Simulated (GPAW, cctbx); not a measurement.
## How far are the atoms of PbF2 from free atoms?

Aim: compute the bonding part of the density of PbF2, find which reflections carry it, and see how it biases an ordinary refinement.

The structure was built from the fluorite structure type, with a starting volume within about 10 % of a database entry's, and then relaxed; it need not be the stable form. All numbers below are calculated.

**1. Find the equilibrium geometry**

The density hangs on the geometry, so cell and atoms are relaxed first, with the symmetry held. The cutoff is set higher than for the density because stress converges slowly with plane waves.

Settings: GPAW 26.7.0, PBE, 900 eV, 4×4×4 k-points, Fermi–Dirac width 0.05 eV, BFGS to 0.03 eV/Å.

```text
cell
1.0
     0.000000000    3.007436580    3.007436580
     3.007436580    0.000000000    3.007436580
     3.007436580    3.007436580    0.000000000
Pb F
1 2
Direct
0.000000000 0.000000000 0.000000000
0.250000000 0.250000000 0.250000000
0.750000000 0.750000000 0.750000000
```

```console
$ OMP_NUM_THREADS=1 mpirun -n 4 gpaw python run.py > gpaw.log
```

```text
BFGS:    0      -14.549771        0.193771
BFGS:    1      -14.550425        0.173984
BFGS:    2      -14.547729        0.010374
cell  4.2149 4.2149 4.2149  60.00 60.00 60.00
volume 52.948 A^3, largest force 0.000 eV/A, largest stress 0.09 GPa
```

After 2 steps the volume has changed by -2.7 % and the energy by +0.002 eV; the largest stress left is 0.09 GPa. It took 13 s on 4 cores of Arm Neoverse V2 (shared host), peak memory 0.84 GiB.

Relaxed structure: Fm-3m (no. 225), a = 5.9608 Å, b = 5.9608 Å, c = 5.9608 Å, α = 90.00°, β = 90.00°, γ = 90.00°.

| atom | mult. | x | y | z |
| --- | --- | --- | --- | --- |
| Pb1 | 4 | 0 | 0 | 0 |
| F1 | 8 | 1/4 | 3/4 | 3/4 |

**2. Density and charge transfer**

X-rays see the whole electron density, so the PAW density is rebuilt with its core regions. Subtracting spherical free atoms from the same code cancels the cores and leaves the deformation density Δρ, the part due to bonding.

Settings: PBE, 550 eV, 6×6×6 k-points, Fermi–Dirac width 0.05 eV; primitive cell of 3 atoms.

```console
$ OMP_NUM_THREADS=1 mpirun -n 4 gpaw python run.py > gpaw.log
```

```text
|iter:   1|       0s |  -16.056617 | -0.06 |       |
|iter:   2|       0s |  -15.596275 | -1.36 | -1.08 |
|iter:   3|       1s |  -14.368268 | -0.25 | -1.12 |
...
|iter:   7|       2s |  -14.366612c| -5.86 | -3.16 |
|iter:   8|       2s |  -14.366612c| -6.98 | -4.48c|
|iter:   9|       2s |  -14.366612c| -8.20c| -5.00c|
```

```text
grid (48, 48, 48)  electrons 100.000  moved by bonding 0.774 e
deformation density beyond 0.5 A of the nuclei: max 0.153, min -0.045 e/A^3
atom        x       y       z   Voronoi charge  moment
Pb1    0.0000  0.0000  0.0000      0.374       0.00
F 2    0.2500  0.2500  0.2500     -0.187       0.00
F 3    0.7500  0.7500  0.7500     -0.187       0.00
mean inner potential of superposed free atoms 15.310 V
total magnetic moment 0.000 muB
```

Deformation density in a plane through the shortest contact of the Pb atom at the origin, in 0.01 e/Å³ (clipped at ±99); x from -1.6 to 4.2 Å, y from 2.4 down to -2.4 Å:

```text
  9   .   .   .   5   1  -1  -1  -1  -1  -1  -1   0   4   9   .
  5  12   .  13   4   0  -1  -1  -1  -1  -1  -1  -1   3  11   .
  1   4   7   5   0  -3  -3  -2  -2  -1  -1  -1  -1   0   3   5
 -1  -1  -1  -2  -3  -4  -4  -3  -2  -1   0   0   0  -1  -1   0
 -1  -3  -4  -3   1  -2  -4  -4  -1   2   5   6   4   1  -1  -1
  2  -3  -3   4   .   0   0  -3   0   6   9   .  13   4   0  -1
  4  -2   0   .   .   .   4  -3   1  11   .   .   .   5   0  -1
  2  -3  -3   3   .   3   0  -4   0   6  10   .  13   4   0  -1
 -1  -4  -4  -3   1  -1  -4  -4  -2   2   5   7   5   0  -2  -3
 -1  -3  -4  -4  -3  -2  -1  -1  -1  -1  -1  -1  -2  -3  -4  -4
 -1  -2  -3  -3  -1   3   6   5   2  -1  -3  -4  -3   0  -3  -4
 -1  -1  -2  -1   3  11   8   9   8   1  -3  -3   5   .   1  -1
 -1  -1  -1   0   4  10   .   .  14   3  -3   1   .   .   .   3
```

Atoms in or within 0.15 Å of the plane: Pb (3.4, -2.4), Pb (0.0, 0.0), F (2.6, 0.0), F (-0.9, 2.4), F (0.9, -2.4) Å. Dots mark points within about 0.45 Å of a nucleus; large values next to them are atomic features.

F gains most (-0.19 e) and Pb loses most (+0.37 e), as electronegativity suggests. Such charges fall far short of formal ones, since overlapping free atoms already put density on their neighbours. Along the shortest contact from the Pb atom at the map's origin, Pb–F at 2.58 Å, Δρ is -0.02 e/Å³ at the midpoint and highest, +0.15, 2.02 Å from Pb (points within 0.5 Å of a nucleus left out): little sits at the middle, as in a polar contact, whose build-up shifts to the more electronegative atom. At the midpoints of other shortest contacts it is -0.01 (F–F, 2.98 Å) e/Å³. Point values carry grid noise of about 0.01 e/Å³. The run needed 9 iterations, 6.3 s.

**3. Structure factors**

The Fourier components of Δρ, added to those of the free atoms, give the static X-ray structure factors; the Mott–Bethe relation turns them into the Fourier components V of the potential that fast electrons feel.

```text
static structure factors of the conventional cell: F in electrons, V (Mott-Bethe) in volts
   h  k  l      d  |F| table  |F| free   |F| DFT   change   |V| free  |V| DFT  change %
   1  1  1  3.4415   296.114   295.894   295.838   -0.056     8.229    8.244      0.2
   0  2  0  2.9804   230.610   230.805   228.568   -2.238     4.843    5.273      8.9
   0  2  2  2.1075   314.649   314.251   315.851    1.599     8.242    8.088     -1.9
   1  3  1  1.7972   253.374   253.331   253.606    0.275     5.220    5.200     -0.4
   2  2  2  1.7207   208.058   208.240   208.082   -0.157     3.060    3.071      0.3
   0  4  0  1.4902   272.937   272.763   272.941    0.178     6.115    6.106     -0.1
   1  3  3  1.3675   228.290   228.219   228.335    0.116     4.038    4.034     -0.1
   0  4  2  1.3329   193.425   193.389   193.408    0.019     2.407    2.407     -0.0
   2  4  2  1.2167   245.684   245.604   245.520   -0.085     4.947    4.949      0.1
   3  3  3  1.1472   210.430   210.324   210.145   -0.178     3.351    3.356      0.2
   1  5  1  1.1472   210.430   210.324   210.274   -0.049     3.351    3.353      0.0
   0  4  4  1.0537   225.975   225.966   225.837   -0.129     4.182    4.185      0.1
   1  5  3  1.0076   196.674   196.571   196.466   -0.104     2.887    2.890      0.1
   2  4  4  0.9935   172.360   172.141   172.098   -0.043     1.791    1.792      0.1
```

The largest X-ray change is -2.24 e on 020, 1.0 % of |F|. For electrons V goes as (Z − F)/g², so a change of F counts against Z − F, which is small at low angle and wherever the atoms' terms cancel: |V| of 020 moves by +8.9 % (4.84 to 5.27 V) against -1.0 % in |F|. The last three rows change by 0.13 e or less, against 2.24 e at the top: the effect is concentrated at low angle. The tabulated Hartree–Fock atoms differ from the free DFT atoms by up to 0.40 e, so the choice of reference atom matters too.

**4. Which functional?**

The same geometry is run with other functionals, to see whether the bonding signal is larger than the spread between approximations. Free atoms are LDA for LDA and PBE otherwise, meta-GGAs and hybrids keep PBE cores; hybrids take a coarser mesh, so PBE is repeated on it.

| run | ΔF 020 (e) | ΔF 022 (e) | ΔF 131 (e) | q(F) (e) | moved (e) | time |
| --- | --- | --- | --- | --- | --- | --- |
| PBE | -2.238 | +1.599 | +0.275 | -0.187 | 0.774 | 6.3 s |
| LDA | -2.123 | +1.433 | +0.251 | -0.188 | 0.726 | 5.6 s |
| revPBE | -2.290 | +1.684 | +0.289 | -0.187 | 0.803 | 5.7 s |
| r2SCAN | -2.384 | +1.804 | +0.351 | -0.200 | 0.845 | 12 s |
| HSE06 3×3×3 | -2.472 | +1.806 | +0.352 | -0.211 | 0.877 | 5.3 min |
| PBE 3×3×3 | -2.241 | +1.600 | +0.275 | -0.187 | 0.775 | 4.7 s |
| PBE 300 eV | -1.996 | +1.187 | +0.279 | -0.190 | 1.051 | 4.4 s |
| PBE 750 eV | -2.239 | +1.603 | +0.274 | -0.195 | 0.766 | 7.3 s |
| PBE 3×3×3 | -2.241 | +1.600 | +0.275 | -0.187 | 0.775 | 4.7 s |
| PBE 150 eV (unsound) | +1.671 | -4.603 | -0.151 | -0.091 | 3.198 | 3.6 s |

At the base's settings ΔF(020) spans -2.384 to -2.123 e, a spread of 12 % of the PBE value; over the three listed reflections the spread is at most 36 %, so the sign holds and the size hangs on the functional. Like for like on the coarse mesh, ΔF(020) goes from -2.241 e (PBE) to -2.472 e (HSE06), at 69 times the time; the mesh alone moves PBE by -0.003 e. The run marked unsound (cutoff far too low) misses ΔF(020) by 3.909 e. The hybrid runs use crystal symmetry and a single coarse mesh, with no separate check of either. Times are from shared hosts.

**5. Refining ordinary atoms against data with bonding**

Routine crystallography fits spherical atoms. To see the bias, intensities are simulated from tabulated atoms plus the DFT change ΔF, so that bonding alone can misfit (1806 reflections of the full sphere, merged to the counts below, to 0.5 Å, 1 % proportional noise plus counting noise, assumed isotropic U as listed, Δρ smeared by the mean U) and refined with cctbx over different ranges.

```csv
range,data,R1,GooF,U Pb1 (true 0.0057),U F1 (true 0.0121),largest shift (Å),"Δρ max, min (e/Å³)"
all data,69,0.0015,1.03,0.0057,0.0120,0.0000,"0.15, -0.10"
"low resolution, d > 0.84",19,0.0017,1.09,0.0058,0.0119,0.0000,"0.10, -0.07"
"high order, d < 0.75",44,0.0012,1.00,0.0057,0.0121,0.0000,"0.14, -0.09"
"occupancies free, d > 0.7",31,0.0012,0.88,0.0057,0.0128,0.0000,"0.13, -0.05"
```

With all data GooF is 1.03, so at this noise the bonding hardly shows; the top residual peak, near noise level, lies 0.80 Å from F and 2.18 Å from F. No U is off by more than 3 s.u. at low resolution. Symmetry fixes every coordinate, so the shifts are zero by construction. With Pb1 held at 1 and the scale free, the other occupancies refine to F1 1.018(0.005), on sites that are all full: they absorb part of the misfit, and only ratios to the fixed site mean anything.

**6. Answer**

Bonding moves 0.77 e in the primitive cell of PbF2 and changes the structure factors of the conventional cell in the table above by at most 2.24 e (020, 1.0 %). The shortest bond, Pb–F, has Δρ = -0.02 e/Å³ at its midpoint, low for a shared bond; with the charge transfer this is a polar contact. At the base's settings ΔF(020) spans -2.384 to -2.123 e, a spread of 12 % of the PBE value; over the three listed reflections the spread is at most 36 %, so the sign holds and the size hangs on the functional. With all data GooF is 1.03, so at this noise the bonding hardly shows. Limits: static density, frozen cores, no spin–orbit coupling.

[Outputs are excerpts: Python notices, other lines and further rows are left out; steps that failed or that the build refused (PBEsol, TPSS) are not shown.]

[Logs are printed without paths, hosts, clocks, repeated set-up lines and the standing remarks that a program may print on its own settings, such as how far it seeks lower states.]
